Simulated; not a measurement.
# PtC (model cell, started as rocksalt type): phonons and vibrational spectra

Task: relax PtC (model cell, started as rocksalt type), then find its harmonic phonons.

Program: an electronic-structure code. Level of theory: DFT PBEsol, scalar-relativistic, plane waves, PAW. Results are calculated unless marked as measured.

The structure was built from a prototype and need not be the compound's stable phase.

## Step 1: The structure

The structure is cubic, space group Fm-3m (No. 225). Conventional cell: a = 4.250 Å, b = 4.250 Å, c = 4.250 Å, α = 90.00°, β = 90.00°, γ = 90.00°. Nearest to Pt lie 6 C at 2.12 Å. Nearest to C lie 6 Pt at 2.12 Å. Farther neighbours are not listed.

As a file:

```cif
data_structure
_symmetry_space_group_name_H-M 'Fm-3m'
_symmetry_Int_Tables_number 225
_cell_length_a 4.2500
_cell_length_b 4.2500
_cell_length_c 4.2500
_cell_angle_alpha 90.000
_cell_angle_beta 90.000
_cell_angle_gamma 90.000
_cell_volume 76.77
loop_
_atom_site_label
_atom_site_type_symbol
_atom_site_symmetry_multiplicity
_atom_site_Wyckoff_symbol
_atom_site_fract_x
_atom_site_fract_y
_atom_site_fract_z
_atom_site_occupancy
Pt1 Pt 4 a 0.00000 0.00000 0.00000 1
C1 C 4 b 0.50000 0.00000 0.00000 1
```

## Step 2: Coarse relaxation

A rough relaxation comes first, because large forces or stress need no tight tolerances yet.

The input, input.yaml:

```yaml
crystal:
  lattice:
    - [0.0, 2.125, 2.125]
    - [2.125, 0.0, 2.125]
    - [2.125, 2.125, 0.0]
  atoms:
    - { symbol: Pt, position: [0.0, 0.0, 0.0] }
    - { symbol: C, position: [0.5, 0.5, 0.5] }
kpoints:
  mp_grid: { grid: [8, 8, 8] }
hamiltonian:
  xc: pbesol
scf:
  occupations: { method: gaussian, width: 0.1 }
output:
  forces: true
  stress: true
  eigenvalues: true
relax:
  adjacent_minimum: "off"
  f_tol: 0.05
  max_steps: 80
  cell: { stress_tol: 0.5 }
```

The run is started by

```bash
> dft run input.yaml --threads 4 --pin off --max-ram 7168MiB --backend cpu --events-out ev --progress --plain --runs-dir out
```

Numbers of over 12 decimals in the logs are rounded to 6 here.

Log:

```text
The last accepted step is kept in <dir> (removed where the run ends without a failure and the disk answers)
Engine: dft, aarch64-unknown-linux-gnu
Pseudopotentials: kind: paw
Pseudopotential: Pt, paw, valence charge 18, recommended cutoff 420 eV (normal), Pt.paw
Pseudopotential: C, paw, valence charge 4, recommended cutoff 420 eV (normal), C.paw
Functional definition: PBEsol
  exchange = pbesol_x
[...]
--- Relaxed structure (4 steps of the walk, 4 accepted, 1 SCFs on fresh bases) ---
  F+E_penalty+E_count = -12627.69051058 eV   max|allowed force component| = 1.709e-30 eV/Å   (the final SCF, on the basis selected at the relaxed cell)
  cell:  # Å, volume = 21.5142 Å³
    - [0, 2.207489, 2.207489]
    - [2.207489, 0, 2.207489]
    - [2.207489, 2.207489, 0]
  atoms:
    - { symbol: Pt, position: [0, 0, 0] }
    - { symbol: C, position: [0.500000, 0.5, 0.5] }
[key lines of the parts left out:]
SCF converged after 6 iterations
Free energy (F): -12627.690511 eV
Fermi energy:    20.187784 eV
P = ⅓ Tr σ = 0.2658 GPa (2.658 kbar)
```

Elapsed: 1.3 s, on 4 threads of Arm Neoverse V2, shared host; peak memory 0.29 GiB; 3.7 s of CPU time.

Step by step:

| step | energy less that of the first step (eV) | largest force component (eV/Å) | pressure (GPa) | volume (Å³) |
| --- | --- | --- | --- | --- |
| 1 | 0.0000 | 0.0000 | 44.27 | 19.19 |
| 2 | -0.2811 | 0.0000 | -3.15 | 21.75 |
| 3 | -0.2837 | 0.0000 | -0.59 | 21.56 |
| 4 | -0.2838 | 0.0000 | 0.01 | 21.51 |
| 5* | -0.2903 | 0.0000 | 0.27 | 21.51 |

Relaxation steps marked * repeat the geometry before them on a plane-wave basis chosen anew for their cell, so energy and pressure can jump there.

The run keeps the 48 symmetry operations that it works with, so distortions that break them were not tested.

| conventional cell, symmetrised | before | after | change |
| --- | --- | --- | --- |
| a (Å) | 4.250 | 4.415 | +3.9 % |
| b (Å) | 4.250 | 4.415 | +3.9 % |
| c (Å) | 4.250 | 4.415 | +3.9 % |
| volume (Å³/atom) | 9.60 | 10.76 | +12.1 % |

The relaxed structure:

```cif
data_structure
_symmetry_space_group_name_H-M 'P 1'
_symmetry_Int_Tables_number 1
_cell_length_a 3.1219
_cell_length_b 3.1219
_cell_length_c 3.1219
_cell_angle_alpha 60.000
_cell_angle_beta 60.000
_cell_angle_gamma 60.000
_cell_volume 21.51
loop_
_atom_site_label
_atom_site_type_symbol
_atom_site_fract_x
_atom_site_fract_y
_atom_site_fract_z
_atom_site_occupancy
Pt1 Pt 0.00000 0.00000 0.00000 1
C2 C 0.50000 0.50000 0.50000 1
```

This step gave:

- pressure: 0.2658 GPa
- volume per atom: 10.76 Å³
- gap on the k-mesh: 0 eV

In this step the volume went from 9.60 to 10.76 Å³/atom.

## Step 3: Bringing the structure to rest

Harmonic phonons are second derivatives at a point where the forces vanish, and they are wanted at zero stress, so atoms and cell are relaxed first.

input.yaml, the sections that differ from step 2:

```yaml
crystal:
  lattice:
    - [0.0, 2.207488633, 2.207488633]
    - [2.207488633, 0.0, 2.207488633]
    - [2.207488633, 2.207488633, 0.0]
  atoms:
    - { symbol: Pt, position: [0.0, 0.0, 0.0] }
    - { symbol: C, position: [0.5, 0.5, 0.5] }
kpoints:
  mp_grid: { grid: [16, 16, 16] }
relax:
  adjacent_minimum: "off"
  f_tol: 0.005
  max_steps: 80
  cell: { stress_tol: 0.05 }
# hamiltonian, scf, output: as in step 2
```

Log:

```text
[...]
Crystal: 2 atoms, lattice volume = 21.514 Å³
Basis set: ecut = 420 eV, 411 PW (Γ), exchange–correlation on 48×48×48 points (8 copies of the dense FFT grid, shifted against one another)
Bands: 15, of which v1, the nominal top of the filled ones, is band 11 counted from 1 (10 counted from 0)
Symmetry: 48 space group operations
[...]
k-points: 145 of 4096
[...]
k-point 144: bands = [... 7 lower, 13.9861, 18.5301, 19.0479, 19.0479, 20.3699, 21.0104, 29.5211, 32.2726]
--- Relaxed structure (3 steps of the walk, 3 accepted, 1 SCFs on fresh bases) ---
[...]
cell:  # Å, volume = 21.5401 Å³
    - [0, 2.208373, 2.208373]
    - [2.208373, 0, 2.208373]
    - [2.208373, 2.208373, 0]
  atoms:
    - { symbol: Pt, position: [0, 0, 0] }
    - { symbol: C, position: [0.5, 0.5, 0.5] }
[key lines of the parts left out:]
SCF converged after 7 iterations
Free energy (F): -12627.703199 eV
Fermi energy:    20.211561 eV
P = ⅓ Tr σ = 0.0013 GPa (0.013 kbar)
```

The job ended after 2.8 s (4 threads; peak memory 0.34 GiB).

Little changed from the start: no atom moved by 0.005 Å and no cell edge by 0.1 %.

This step gave:

| Property | Result |
| --- | --- |
| pressure | 0.001265 GPa |
| volume per atom | 10.77 Å³ |

In this step the volume went from 10.76 to 10.77 Å³/atom.

## Step 4: Relaxing to small forces for the phonons

Phonons need a cell at rest on their own settings, so the relaxation is repeated with tight tolerances on forces and stress, using the mesh and the filling of the phonon run that follows.

input.yaml, the sections that differ from step 3:

```yaml
crystal:
  lattice:
    - [0.0, 2.2083729489, 2.2083729489]
    - [2.2083729489, 0.0, 2.2083729489]
    - [2.2083729489, 2.2083729489, 0.0]
  atoms:
    - { symbol: Pt, position: [0.0, 0.0, 0.0] }
    - { symbol: C, position: [0.5, 0.5, 0.5] }
scf:
  occupations: { method: methfessel_paxton, width: 0.2 }
relax:
  adjacent_minimum: "off"
  f_tol: 0.001
  max_steps: 60
  cell: { stress_tol: 0.01 }
# kpoints, hamiltonian, output: as in step 3
```

Log:

```text
[...]
Crystal: 2 atoms, lattice volume = 21.540 Å³
Basis set: ecut = 420 eV, 411 PW (Γ), exchange–correlation on 48×48×48 points (8 copies of the dense FFT grid, shifted against one another)
Bands: 15, of which v1, the nominal top of the filled ones, is band 11 counted from 1 (10 counted from 0)
Symmetry: 48 space group operations
[...]
k-points: 145 of 4096
[...]
k-point 144: bands = [... 7 lower, 13.9877, 18.5327, 19.0499, 19.0499, 20.3722, 21.0129, 29.5238, 32.2750]
--- Relaxed structure (2 steps of the walk, 2 accepted, 1 SCFs on fresh bases) ---
[...]
cell:  # Å, volume = 21.5385 Å³
    - [0, 2.208318, 2.208318]
    - [2.208318, 0, 2.208318]
    - [2.208318, 2.208318, 0]
  atoms:
    - { symbol: Pt, position: [0, 0, 0] }
    - { symbol: C, position: [0.5, 0.5, 0.5] }
[key lines of the parts left out:]
SCF converged after 4 iterations
Free energy (F): -12627.700322 eV
Fermi energy:    20.211743 eV
P = ⅓ Tr σ = 0.0039 GPa (0.039 kbar)
```

Elapsed: 2 s, on 4 threads; peak memory 0.34 GiB; 6.8 s of CPU time.

Little changed from the start: no atom moved by 0.005 Å and no cell edge by 0.1 %.

This step gave:

```
pressure : 0.003920 GPa
```

The forces vanish by symmetry and the pressure is 0.004 GPa, within the tolerances set. The cell now holds 10.77 Å³/atom.

## Step 5: Modes at Γ

The zone centre comes first: it holds the modes that light can see, as far as symmetry allows. No field response is asked, since the mesh shows no gap.

input.yaml, the sections that differ from step 4:

```yaml
crystal:
  lattice:
    - [0.0, 2.2083183167, 2.2083183167]
    - [2.2083183167, 0.0, 2.2083183167]
    - [2.2083183167, 2.2083183167, 0.0]
  atoms:
    - { symbol: Pt, position: [0.0, 0.0, 0.0] }
    - { symbol: C, position: [0.5, 0.5, 0.5] }
output:
  eigenvalues: true
phonons:
  method: dfpt
# kpoints, hamiltonian, scf: as in step 4
# relax: removed
```

Log:

```text
[...]
Crystal: 2 atoms, lattice volume = 21.538 Å³
Basis set: ecut = 420 eV, 411 PW (Γ), exchange–correlation on 48×48×48 points (8 copies of the dense FFT grid, shifted against one another)
Bands: 15, of which v1, the nominal top of the filled ones, is band 11 counted from 1 (10 counted from 0)
Symmetry: 48 space group operations
k-points: 349 of 4096 (irreducible under 8 space group operations, time reversal used)
[...]
SCF iter   1: F=—  HF=-12627.701180 eV  |F-HF|=—  |Δ(HF+E_count)|=         —  Δρ=6.15e-3  dr2=5.46e-3  ethr=1.77e-3  ⟨swp⟩=4.1  Hψ=23359  notcnv=0
[...]
SCF iter   7: F=-12627.700322 eV  HF=-12627.700322 eV  |F-HF|=3.64e-12  |Δ(HF+E_count)|=  1.82e-12  S|Δr|=    0.00e0  Δρ=7.17e-8  dr2=5.35e-13  ethr=1.00e-12  ⟨swp⟩=5.3  Hψ=21079  notcnv=0
SCF 1 converged in 7 iterations: F = -12627.700322 eV  dr2 = 5.35e-13
[...]
DFPT response loops at Γ: preconditioner auto → Kerker (q_TF=auto, 2.738 Å⁻¹) (partly filled bands, converged f_vac=0.000); β = 1.00, the filter's whole step (`scf.mixing.beta` (0.50) is not read by the response loops under this deck's `scf.mixing.preconditioner`; to damp them name `kerker` or `kerker_dos`, under which they read `scf.mixing.beta`, and type it under 1.00, their step now; both keys bind the ground state too); Broyden in place of MSR1
SCF converged after 7 iterations
[...]
Free energy (F): -12627.700322 eV
[...]
Internal energy: -12627.702659 eV  (E = F + TS)
E sigma→0 (E₀):  -12627.700906 eV
Entropy (-TS):   0.002337 eV (1.168 meV/atom)
Fermi energy:    20.211744 eV
[...]
--- Band table (eV; the first three rows and the last of 349) ---
  k-point 0: bands = [... 7 lower, 15.7870, 16.5033, 16.5033, 19.9577, 19.9577, 19.9577, 26.5215, 32.2341]
  k-point 1: bands = [... 7 lower, 15.7935, 16.3125, 16.3125, 19.8397, 20.2874, 20.2874, 26.7458, 32.3428]
  k-point 2: bands = [... 7 lower, 15.5280, 16.2103, 16.2103, 19.5747, 21.0797, 21.0797, 27.3157, 32.5414]
  k-point 348: bands = [... 7 lower, 13.9877, 18.5327, 19.0499, 19.0499, 20.3722, 21.0129, 29.5238, 32.2750]
--- Phonons (Γ-DFPT): 2 representative perturbations + reference, on 349 of 4096 k-points (Σ response iterations 7) ---
  k mesh reduced under 8 symmetry operations, with k and −k counted as one. Each operation leaves every solved perturbation unchanged. A smaller set is not used because it would not reduce the number of displacements times k-points to solve
  ASR residual: 3.221e-5 → 0.000e0 eV/Å²; symmetrization residual: 9.923e-7 eV/Å²
  ASR residual per site (eV/Å²): 2.53e-5 3.22e-5
  Γ frequencies (cm⁻¹): -543.74 -543.74 -543.74 0.00 0.00 0.00
  non-analytic LO–TO correction: not included (Born effective charges unavailable; polar crystals: no LO–TO splitting at Γ)
```

It took 7.4 s on 4 threads; peak memory 0.59 GiB.

This step gave:

```
sum-rule residual before enforcement                    : 3.22e-5 eV/Å²
point group                                             : m-3m
highest optical mode at the zone centre (no LO-TO term) : -543.7 cm⁻¹
lowest optical zone-centre mode                         : -543.7 cm⁻¹
```

Patterns of degenerate modes are one choice out of their space. The modes at Γ (shares of kinetic energy by element, %) (negative means imaginary):

| mode | frequency (cm⁻¹) | symmetry | Pt % | C % |
| --- | --- | --- | --- | --- |
| 1 | -543.7 | T1u | 6 | 94 |
| 2 | -543.7 | T1u | 6 | 94 |
| 3 | -543.7 | T1u | 6 | 94 |
| 4 | 0.0 | acoustic | 94 | 6 |
| 5 | 0.0 | acoustic | 94 | 6 |
| 6 | 0.0 | acoustic | 94 | 6 |

Displacements in mode 1 (-543.7 cm⁻¹), the largest set to 1:
```
Pt1 -0.06  0.00  0.00
C2   1.00  0.00  0.00
```

Before it was imposed, the acoustic sum rule was missed by 3.2e-5 eV/Å². Small misses are needed for a sound result but don't prove that mesh and cutoff are converged. The lowest optical mode is imaginary, 543.7i cm⁻¹, so the energy falls along it.

[end of part 1 of 2]

[Logs are printed without paths, hosts, clocks, repeated set-up lines and the standing remarks that a program may print on its own settings, such as how far it seeks lower states.]

[Hosts, paths, dates, database ids (printed as entryN), source tags and the programs' standing remarks are cut or masked in the printed files.]
